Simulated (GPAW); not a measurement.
# Calculated records

Some values are withheld and marked by numbers in brackets.

**H/Ni(100) in an electric field**

The cell holds 5 atoms: 4 Ni and 1 H. Cell: a = 2.489 Å, b = 2.489 Å, c = 20.204 Å, α = 90.0°, β = 90.0°, γ = 90.0°. Vacuum lies along c.

```xyz
5
Lattice="2.4890 0.0000 0.0000 0.0000 2.4890 0.0000 0.0000 0.0000 20.2040" Properties=species:S:1:pos:R:3
Ni    1.2445    1.2445    7.0000
Ni    0.0000    0.0000    8.7600
Ni    1.2445    1.2445   10.5385
Ni    0.0000    0.0000   12.3121
H     1.2445    0.0000   13.3393
```

```yaml
method: GPAW, PAW setups; slab in vacuum (and 2 further levels or steps)
program: GPAW 26.7.0
settings_of_one_run: mode pw, cutoff 500 eV, PBE, k mesh (13, 13), fermi-dirac smearing, smearing width 0.1 eV, nbands 160, dipole on, probe 4.8 Å, collinear spin, starting moments 0.7 0.7 0.7 0.7 0 μB
cost: 9 runs, 8.3 h in all on 1 thread of Arm Neoverse N1, shared host (the runs of this entry)
notes: One magnetic start was tried; another order may lie lower. The in-plane lattice was kept as typed, which isn’t the functional’s own and leaves some strain; spin-orbit coupling and temperature are left out.
work_function_upper_and_lower_face: 5.526 and 4.950 eV
dipole_along_the_normal: -0.0199 e Å
induced_dipole_per_field: [1]
out_of_plane_polarisability_per_area_alpha_eps_0_a: 8.39 Å
```

Q: Give the missing entries.

[1] induced dipole per field (H/Ni(100)): 0.287 e Å per V/Å. The field induces 0.287 e Å per V/Å, a polarisable thickness α/(ε0 A) of 8.39 Å beside 6.34 Å between the outermost nuclei. A perfect conductor would give the distance between its two image planes; a dielectric of thickness t gives t(1 - 1/ε).

[Logs are printed without paths, hosts, clocks, repeated set-up lines and the standing remarks that a program may print on its own settings, such as how far it seeks lower states.]

[Hosts, paths, dates, database ids (printed as entryN), source tags and the programs' standing remarks are cut or masked in the printed files.]
